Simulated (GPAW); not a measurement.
**Work function of Cl-SiC-Cl chair monolayer at several levels**

Aim: the work function of both faces of Cl-SiC-Cl chair monolayer, and its spread over functionals and bases. Where a layer proves gapped, the work function hangs on where the smearing puts the Fermi level, and the band edges take its place.

Method: GPAW, PAW setups; layer in a repeated cell with vacuum, relaxation of atoms and in-plane cell, in the first sound run; inputs show where later runs differ, in GPAW 26.7.0.

This is a report of a sequence of runs, with most program output left out.

## (1) The starting structure

The cell holds 4 atoms: 2 Cl, 1 C and 1 Si. Cell: a = 3.086 Å, b = 3.086 Å, c = 18.533 Å, α = 90.0°, β = 90.0°, γ = 120.0°. Vacuum lies along c.

## (2) Relaxing the atoms

Forces are removed first; all later runs use this geometry.

run.py

```python
import json
import numpy as np
from ase import Atoms
from ase.filters import FrechetCellFilter
from ase.optimize import BFGS
from gpaw import GPAW, PW

slab = Atoms(
    ['Cl', 'C', 'Si', 'Cl'],
    positions=[
        [1.54275, 0.89071, 7.00000],
        [1.54275, 0.89071, 8.78000],
        [-0.00000, 1.78141, 9.40333],
        [-0.00000, 1.78141, 11.53333]],
    cell=[[3.0855, 0.0, 0.0], [-1.54275, 2.67212, 0.0], [0.0, 0.0, 18.5333]],
    pbc=[True, True, True])

slab.calc = GPAW(mode=PW(600), xc='PBE', kpts={'size': (12, 12, 1), 'gamma': True},
                 occupations={'name': 'fermi-dirac', 'width': 0.05}, nbands='200%',
                 convergence={'density': 1e-05}, maxiter=200,
                 symmetry={'tolerance': 1e-3}, txt='slab.txt')
result = {}
# The in-plane cell is free; stress needs a cell that repeats along all three vectors
path = []
opt = BFGS(FrechetCellFilter(slab, mask=[1, 1, 0, 0, 0, 1]), maxstep=0.2)
opt.attach(lambda: path.append((slab.get_potential_energy(), slab.positions.tolist(), slab.get_forces().tolist())))
result['relaxed'] = bool(opt.run(fmax=0.02, steps=45))
result['path'] = path
result['cell'] = slab.cell.tolist()
print('in-plane lattice', slab.cell.cellpar().round(4)[[0, 1, 5]])
energy = slab.get_potential_energy()
fermi = slab.calc.get_fermi_level()
v = slab.calc.get_electrostatic_potential().mean((0, 1)) - fermi
n = slab.calc.get_pseudo_density().mean((0, 1))
L = slab.cell[2, 2]
z = np.arange(len(v)) * L / len(v)
low, high = slab.positions[:, 2].min(), slab.positions[:, 2].max()
below, above = np.interp([low - 4.8, high + 4.8], z, v)
slopes = [np.interp(x, z, np.gradient(v, z)) for x in (low - 4.8, high + 4.8)]
eps = np.array([[slab.calc.get_eigenvalues(k, s) for k in range(len(slab.calc.get_ibz_k_points()))]
                for s in range(slab.calc.get_number_of_spins())]) - fermi
top, bottom = eps[eps < 0].max(), eps[eps > 0].min()
dipole = slab.get_dipole_moment()[2]
print(f'energy {energy:.4f} eV, Fermi level {fermi:.4f} eV, dipole {dipole:.5f} e A')
print(f'potential 4.8 A off the faces, from the Fermi level: lower {below:.4f} eV, upper {above:.4f} eV')
print(f'slope of the potential there: lower {slopes[0]:.5f}, upper {slopes[1]:.5f} eV/A')
print(f'nearest levels on the mesh: {top:.4f} and {bottom:.4f} eV')
print('magnetic moment', round(slab.get_magnetic_moment(), 3))
result.update(energy=energy, fermi=fermi, dipole=dipole, below=below, above=above, slopes=slopes, edges=[top, bottom],
              z=z.tolist(), v=v.tolist(), n=n.tolist(), positions=slab.positions.tolist(),
              forces=slab.get_forces(apply_constraint=False).tolist(), moments=slab.get_magnetic_moments().tolist())
json.dump(result, open('result.json', 'w'))
```

The run is started by

```console
OMP_NUM_THREADS=1 OPENBLAS_NUM_THREADS=1 python run.py
```

It took 3.2 min on 1 thread of Intel Xeon 6975P-C (Granite Rapids), shared host; peak memory 0.34 GiB.

This step gave:

```yaml
dipole_along_the_normal: -0.01320 e·Å
levels_nearest_the_fermi_level_on_the_mesh: -1.178, 1.054 eV from the Fermi level
```

The electrostatic potential energy of an electron (without an applied field's), less the Fermi level, planar mean by z:

| z (Å) | electrostatic potential energy of an electron (without an applied field's), less the Fermi level, planar mean (eV) |
| --- | --- |
| 0.0 | 4.42 |
| 0.5 | 4.41 |
| 1.0 | 4.41 |
| 1.5 | 4.40 |
| 2.0 | 4.39 |
| 2.5 | 4.39 |
| 3.0 | 4.38 |
| 3.5 | 4.37 |
| 4.0 | 4.36 |
| 4.5 | 4.35 |
| 5.0 | 4.32 |
| 5.5 | 4.15 |
| 6.0 | 3.15 |
| 6.5 | -2.83 |
| 7.0 | -16.6 |
| 7.5 | -4.72 |
| 8.0 | -0.130 |
| 8.5 | -6.75 |
| 9.0 | -17.6 |
| 9.5 | -15.6 |
| 10.0 | -5.21 |
| 10.5 | 0.109 |
| 11.0 | -5.30 |
| 11.5 | -16.5 |
| 12.0 | -2.12 |
| 12.5 | 3.36 |
| 13.0 | 4.31 |
| 13.5 | 4.46 |
| 14.0 | 4.48 |
| 14.5 | 4.48 |
| 15.0 | 4.47 |
| 15.5 | 4.46 |
| 16.0 | 4.46 |
| 16.5 | 4.45 |
| 17.0 | 4.44 |
| 17.5 | 4.44 |
| 18.0 | 4.43 |

Table of pseudo valence density, planar mean by z:

| z (Å) | pseudo valence density, planar mean (e/Å³) |
| --- | --- |
| 0.00 | 0 |
| 0.53 | 0 |
| 1.06 | 0 |
| 1.41 | 0 |
| 1.94 | 0 |
| 2.47 | 0 |
| 3.00 | 1.9e-6 |
| 3.53 | 1.1e-5 |
| 3.88 | 3.9e-5 |
| 4.41 | 2.6e-4 |
| 4.94 | 0.00179 |
| 5.47 | 0.0127 |
| 6.00 | 0.0888 |
| 6.53 | 0.413 |
| 6.88 | 0.511 |
| 7.41 | 0.458 |
| 7.94 | 0.223 |
| 8.47 | 0.354 |
| 9.00 | 0.576 |
| 9.35 | 0.411 |
| 9.88 | 0.209 |
| 10.41 | 0.198 |
| 10.94 | 0.424 |
| 11.47 | 0.474 |
| 11.83 | 0.475 |
| 12.36 | 0.134 |
| 12.89 | 0.0204 |
| 13.41 | 0.00296 |
| 13.94 | 4.4e-4 |
| 14.47 | 6.8e-5 |
| 14.83 | 2.0e-5 |
| 15.36 | 2.9e-6 |
| 15.89 | 7.1e-7 |
| 16.42 | 0 |
| 16.94 | 0 |
| 17.30 | 0 |
| 17.83 | 0 |
| 18.36 | 0 |

The relaxation lowered the energy of the cell by 0.489 eV (energies extrapolated to zero smearing; the optimiser's log prints free energies). The largest force left on a free atom is 0.010 eV/Å.

## (3) The slab's potential

The work function is the vacuum plateau of the electrostatic potential less the Fermi level; a dipole layer lets the two faces have plateaus of their own.

This step: GPAW, PAW setups; slab in vacuum (GPAW 26.7.0).

The cell differs from the one that the last finished run ended in (c 18.533 → 18.438 Å).

Changes to run.py since step 2:

```diff
@@ -3,4 +3,2 @@
 from ase import Atoms
-from ase.filters import FrechetCellFilter
-from ase.optimize import BFGS
 from gpaw import GPAW, PW
@@ -10,22 +8,15 @@
     positions=[
-        [1.54275, 0.89071, 7.00000],
-        [1.54275, 0.89071, 8.78000],
-        [-0.00000, 1.78141, 9.40333],
-        [-0.00000, 1.78141, 11.53333]],
-    cell=[[3.0855, 0.0, 0.0], [-1.54275, 2.67212, 0.0], [0.0, 0.0, 18.5333]],
-    pbc=[True, True, True])
+        [1.63957, 0.94661, 7.00000],
+        [1.63957, 0.94661, 8.83647],
+        [0.00000, 1.89320, 9.38648],
+        [0.00000, 1.89320, 11.43777]],
+    cell=[[3.27913, -0.0, 0.0], [-1.63957, 2.83981, 0.0], [0.0, 0.0, 18.4378]],
+    pbc=[True, True, False])
 
-slab.calc = GPAW(mode=PW(600), xc='PBE', kpts={'size': (12, 12, 1), 'gamma': True},
+slab.calc = GPAW(mode=PW(500), xc='PBE', kpts={'size': (12, 12, 1), 'gamma': True},
                  occupations={'name': 'fermi-dirac', 'width': 0.05}, nbands='200%',
                  convergence={'density': 1e-05}, maxiter=200,
+                 poissonsolver={'dipolelayer': 'xy'},
                  symmetry={'tolerance': 1e-3}, txt='slab.txt')
 result = {}
-# The in-plane cell is free; stress needs a cell that repeats along all three vectors
-path = []
-opt = BFGS(FrechetCellFilter(slab, mask=[1, 1, 0, 0, 0, 1]), maxstep=0.2)
-opt.attach(lambda: path.append((slab.get_potential_energy(), slab.positions.tolist(), slab.get_forces().tolist())))
-result['relaxed'] = bool(opt.run(fmax=0.02, steps=45))
-result['path'] = path
-result['cell'] = slab.cell.tolist()
-print('in-plane lattice', slab.cell.cellpar().round(4)[[0, 1, 5]])
 energy = slab.get_potential_energy()
```

Elapsed: 19 s, on 1 thread; peak memory 0.22 GiB.

Numbers from this step:

* dipole along the normal: -0.009200 e·Å
* levels nearest the Fermi level on the mesh: -1.056, 1.177 eV from the Fermi level
* upper work function: 4.636 eV
* lower work function: 4.457 eV
* upper ionisation energy: 5.692 eV

Electrostatic potential energy of an electron (without an applied field's), less the Fermi level, planar mean against z:

| z (Å) | electrostatic potential energy of an electron (without an applied field's), less the Fermi level, planar mean (eV) |
| --- | --- |
| 0.0 | 4.55 |
| 0.5 | 4.46 |
| 1.0 | 4.46 |
| 1.5 | 4.46 |
| 2.0 | 4.46 |
| 2.5 | 4.46 |
| 3.0 | 4.46 |
| 3.5 | 4.46 |
| 4.0 | 4.46 |
| 4.5 | 4.45 |
| 5.0 | 4.42 |
| 5.5 | 4.26 |
| 6.0 | 3.19 |
| 6.5 | -3.05 |
| 7.0 | -16.6 |
| 7.5 | -4.30 |
| 8.0 | -0.0487 |
| 8.5 | -7.01 |
| 9.0 | -17.5 |
| 9.5 | -15.3 |
| 10.0 | -4.82 |
| 10.5 | 0.222 |
| 11.0 | -5.56 |
| 11.5 | -16.2 |
| 12.0 | -1.69 |
| 12.5 | 3.55 |
| 13.0 | 4.46 |
| 13.5 | 4.61 |
| 14.0 | 4.63 |
| 14.5 | 4.63 |
| 15.0 | 4.64 |
| 15.5 | 4.64 |
| 16.0 | 4.64 |
| 16.5 | 4.64 |
| 17.0 | 4.64 |
| 17.5 | 4.64 |
| 18.0 | 4.63 |

Pseudo valence density, planar mean against z:

| z (Å) | pseudo valence density, planar mean (e/Å³) |
| --- | --- |
| 0.00 | 8.3e-7 |
| 0.58 | -7.9e-7 |
| 0.96 | -8.1e-7 |
| 1.54 | 9.2e-7 |
| 1.92 | 1.0e-6 |
| 2.50 | -6.4e-7 |
| 2.88 | 0 |
| 3.46 | 1.0e-5 |
| 4.03 | 6.9e-5 |
| 4.42 | 2.8e-4 |
| 4.99 | 0.00228 |
| 5.38 | 0.00943 |
| 5.95 | 0.0789 |
| 6.34 | 0.274 |
| 6.91 | 0.502 |
| 7.49 | 0.408 |
| 7.87 | 0.233 |
| 8.45 | 0.350 |
| 8.83 | 0.557 |
| 9.41 | 0.367 |
| 9.80 | 0.225 |
| 10.37 | 0.193 |
| 10.76 | 0.326 |
| 11.33 | 0.487 |
| 11.91 | 0.419 |
| 12.29 | 0.157 |
| 12.87 | 0.0206 |
| 13.25 | 0.00507 |
| 13.83 | 6.3e-4 |
| 14.21 | 1.6e-4 |
| 14.79 | 2.0e-5 |
| 15.36 | 4.0e-6 |
| 15.75 | 1.8e-6 |
| 16.33 | -8.0e-7 |
| 16.71 | -8.3e-7 |
| 17.29 | 8.7e-7 |
| 17.67 | 8.4e-7 |
| 18.25 | -7.8e-7 |

The layer is gapped, so the Fermi level lies somewhere inside the gap, set by smearing and numerics, and these work functions are no property of the material; the band edges below the vacuum level are. The potential is flat to 3.6e-5 eV/Å where it is read, so the vacuum is wide enough.

## (4) Self-consistent run: xc = "LDA"

The same geometry under LDA, to see how far the functional moves the levels against the vacuum.

Changes to run.py since step 3:

```diff
@@ -15,3 +15,3 @@
 
-slab.calc = GPAW(mode=PW(500), xc='PBE', kpts={'size': (12, 12, 1), 'gamma': True},
+slab.calc = GPAW(mode=PW(500), xc='LDA', kpts={'size': (12, 12, 1), 'gamma': True},
                  occupations={'name': 'fermi-dirac', 'width': 0.05}, nbands='200%',
```

Wall time 19 s (1 thread); peak memory 0.21 GiB.

Numbers from this step:

```yaml
dipole_along_the_normal: -0.01017 e·Å
levels_nearest_the_fermi_level_on_the_mesh: -1.044, 1.032 eV from the Fermi level
upper_work_function: 4.844 eV
lower_work_function: 4.647 eV
upper_ionisation_energy: 5.888 eV
```

The electrostatic potential energy of an electron (without an applied field's), less the Fermi level, planar mean by z:

z (Å), electrostatic potential energy of an electron (without an applied field's), less the Fermi level, planar mean (eV) and a bar from the least value:
```
      0.0        4.7 ##############################
      0.5        4.6 ##############################
      1.0        4.6 ##############################
      1.5        4.6 ##############################
      2.0        4.6 ##############################
      2.5        4.6 ##############################
      3.0        4.6 ##############################
      3.5        4.6 ##############################
      4.0        4.6 ##############################
      4.5        4.6 ##############################
      5.0        4.6 ##############################
      5.5        4.4 #############################
      6.0        3.4 ############################
      6.5       -2.9 ###################
      7.0      -16.5 #
      7.5       -4.1 ##################
      8.0        0.2 ########################
      8.5       -6.8 ##############
      9.0      -17.3 
      9.5      -15.1 ###
     10.0       -4.5 #################
     10.5        0.5 ########################
     11.0       -5.4 ################
     11.5      -16.1 ##
     12.0       -1.5 #####################
     12.5        3.7 #############################
     13.0        4.7 ##############################
     13.5        4.8 ##############################
     14.0        4.8 ##############################
     14.5        4.8 ##############################
     15.0        4.8 ##############################
     15.5        4.8 ##############################
     16.0        4.8 ##############################
     16.5        4.8 ##############################
     17.0        4.8 ##############################
     17.5        4.8 ##############################
     18.0        4.8 ##############################
```

The pseudo valence density, planar mean by z:

z (Å), pseudo valence density, planar mean (e/Å³) and a bar from the least value:
```
     0.00      0.000 
     0.58      0.000 
     0.96      0.000 
     1.54      0.000 
     1.92      0.000 
     2.50      0.000 
     2.88      0.000 
     3.46      0.000 
     4.03      0.000 
     4.42      0.000 
     4.99      0.002 
     5.38      0.010 #
     5.95      0.080 ####
     6.34      0.273 ###############
     6.91      0.502 ###########################
     7.49      0.408 ######################
     7.87      0.234 #############
     8.45      0.350 ###################
     8.83      0.557 ##############################
     9.41      0.366 ####################
     9.80      0.227 ############
    10.37      0.194 ##########
    10.76      0.325 ##################
    11.33      0.487 ##########################
    11.91      0.417 ######################
    12.29      0.157 ########
    12.87      0.021 #
    13.25      0.005 
    13.83      0.001 
    14.21      0.000 
    14.79      0.000 
    15.36      0.000 
    15.75      0.000 
    16.33      0.000 
    16.71      0.000 
    17.29      0.000 
    17.67      0.000 
    18.25      0.000
```

Force by atom:

| atom | x (eV/Å) | y (eV/Å) | z (eV/Å) | size |
| --- | --- | --- | --- | --- |
| Cl1 | 0.000 | 0.000 | 0.469 | 0.469 |
| C2 | 0.000 | 0.000 | -0.108 | 0.108 |
| Si3 | 0.000 | 0.000 | 0.033 | 0.033 |
| Cl4 | 0.000 | 0.000 | -0.393 | 0.393 |

The highest filled level lies 1.04 eV under the Fermi level, so the ionisation energy from the upper face is 4.844 + 1.04 = 5.888 eV, against 5.692 eV in the base run.

## (5) Self-consistent run: xc = "vdW-DF2"

The same geometry under vdW-DF2, to see how far the functional moves the levels against the vacuum (the van der Waals functionals take revPBE setups).

Changes to run.py since step 4:

```diff
@@ -15,3 +15,3 @@
 
-slab.calc = GPAW(mode=PW(500), xc='LDA', kpts={'size': (12, 12, 1), 'gamma': True},
+slab.calc = GPAW(mode=PW(500), xc='vdW-DF2', kpts={'size': (12, 12, 1), 'gamma': True},
                  occupations={'name': 'fermi-dirac', 'width': 0.05}, nbands='200%',
```

Wall time 28 s (1 thread); peak memory 0.39 GiB.

This step gave:

- dipole along the normal: -0.008006 e·Å
- levels nearest the Fermi level on the mesh: -0.5998, 0.5485 eV from the Fermi level
- upper work function: 5.531 eV
- lower work function: 5.376 eV
- upper ionisation energy: 6.131 eV

The highest filled level lies 0.600 eV under the Fermi level, so the ionisation energy from the upper face is 5.531 + 0.600 = 6.131 eV, against 5.692 eV in the base run. The gap on the mesh falls from 2.23 to 1.15 eV, more than a change of this kind should bring; an empty state of the vacuum under the conduction band is the likely cause.

## (6) Self-consistent run: xc = "revPBE"

The same geometry under revPBE, to see how far the functional moves the levels against the vacuum.

Changes to run.py since step 5:

```diff
@@ -15,3 +15,3 @@
 
-slab.calc = GPAW(mode=PW(500), xc='vdW-DF2', kpts={'size': (12, 12, 1), 'gamma': True},
+slab.calc = GPAW(mode=PW(500), xc='revPBE', kpts={'size': (12, 12, 1), 'gamma': True},
                  occupations={'name': 'fermi-dirac', 'width': 0.05}, nbands='200%',
```

Elapsed: 20 s, on 1 thread; peak memory 0.22 GiB.

This step gave:

```yaml
dipole_along_the_normal: -0.008896 e·Å
levels_nearest_the_fermi_level_on_the_mesh: -1.018, 1.277 eV from the Fermi level
upper_work_function: 4.591 eV
lower_work_function: 4.418 eV
upper_ionisation_energy: 5.609 eV
```

The highest filled level lies 1.02 eV under the Fermi level, so the ionisation energy from the upper face is 4.591 + 1.02 = 5.609 eV, against 5.692 eV in the base run.

## (7) OptPBE vdW: xc = "optPBE-vdW"

The same geometry under optPBE-vdW, to see how far the functional moves the levels against the vacuum (the van der Waals functionals take revPBE setups).

Changes to run.py since step 6:

```diff
@@ -15,3 +15,3 @@
 
-slab.calc = GPAW(mode=PW(500), xc='revPBE', kpts={'size': (12, 12, 1), 'gamma': True},
+slab.calc = GPAW(mode=PW(500), xc='optPBE-vdW', kpts={'size': (12, 12, 1), 'gamma': True},
                  occupations={'name': 'fermi-dirac', 'width': 0.05}, nbands='200%',
```

Run time: 27 s. Hardware: 1 thread; peak memory 0.39 GiB.

This step gave:

| Item | Value |
| --- | --- |
| dipole along the normal | -0.008280 e·Å |
| levels nearest the Fermi level on the mesh | -1.046, 1.244 eV from the Fermi level |
| upper work function | 4.867 eV |
| lower work function | 4.706 eV |
| upper ionisation energy | 5.913 eV |

The highest filled level lies 1.05 eV under the Fermi level, so the ionisation energy from the upper face is 4.867 + 1.05 = 5.913 eV, against 5.692 eV in the base run.

## (8) Self-consistent run: xc = "RPBE"

The same geometry under RPBE, to see how far the functional moves the levels against the vacuum.

Changes to run.py since step 7:

```diff
@@ -15,3 +15,3 @@
 
-slab.calc = GPAW(mode=PW(500), xc='optPBE-vdW', kpts={'size': (12, 12, 1), 'gamma': True},
+slab.calc = GPAW(mode=PW(500), xc='RPBE', kpts={'size': (12, 12, 1), 'gamma': True},
                  occupations={'name': 'fermi-dirac', 'width': 0.05}, nbands='200%',
```

The job ended after 20 s (1 thread; peak memory 0.22 GiB).

This step gave:

* dipole along the normal: -0.008865 e·Å
* levels nearest the Fermi level on the mesh: -1.013, 1.290 eV from the Fermi level
* upper work function: 4.602 eV
* lower work function: 4.430 eV
* upper ionisation energy: 5.616 eV

Table of electrostatic potential energy of an electron (without an applied field's), less the Fermi level, planar mean by z:

z (Å), electrostatic potential energy of an electron (without an applied field's), less the Fermi level, planar mean (eV) and a bar from the least value:
```
      0.0        4.5 ##############################
      0.5        4.4 ##############################
      1.0        4.4 ##############################
      1.5        4.4 ##############################
      2.0        4.4 ##############################
      2.5        4.4 ##############################
      3.0        4.4 ##############################
      3.5        4.4 ##############################
      4.0        4.4 ##############################
      4.5        4.4 ##############################
      5.0        4.4 ##############################
      5.5        4.2 #############################
      6.0        3.2 ############################
      6.5       -3.1 ####################
      7.0      -16.6 #
      7.5       -4.3 ##################
      8.0       -0.1 ########################
      8.5       -7.1 ##############
      9.0      -17.6 
      9.5      -15.4 ###
     10.0       -4.9 #################
     10.5        0.2 ########################
     11.0       -5.6 ################
     11.5      -16.2 ##
     12.0       -1.7 #####################
     12.5        3.5 #############################
     13.0        4.4 ##############################
     13.5        4.6 ##############################
     14.0        4.6 ##############################
     14.5        4.6 ##############################
     15.0        4.6 ##############################
     15.5        4.6 ##############################
     16.0        4.6 ##############################
     16.5        4.6 ##############################
     17.0        4.6 ##############################
     17.5        4.6 ##############################
     18.0        4.6 ##############################
```

The highest filled level lies 1.01 eV under the Fermi level, so the ionisation energy from the upper face is 4.602 + 1.01 = 5.616 eV, against 5.692 eV in the base run.

[end of part 1 of 2]

[Logs are printed without paths, hosts, clocks, repeated set-up lines and the standing remarks that a program may print on its own settings, such as how far it seeks lower states.]

[Hosts, paths, dates, database ids (printed as entryN), source tags and the programs' standing remarks are cut or masked in the printed files.]
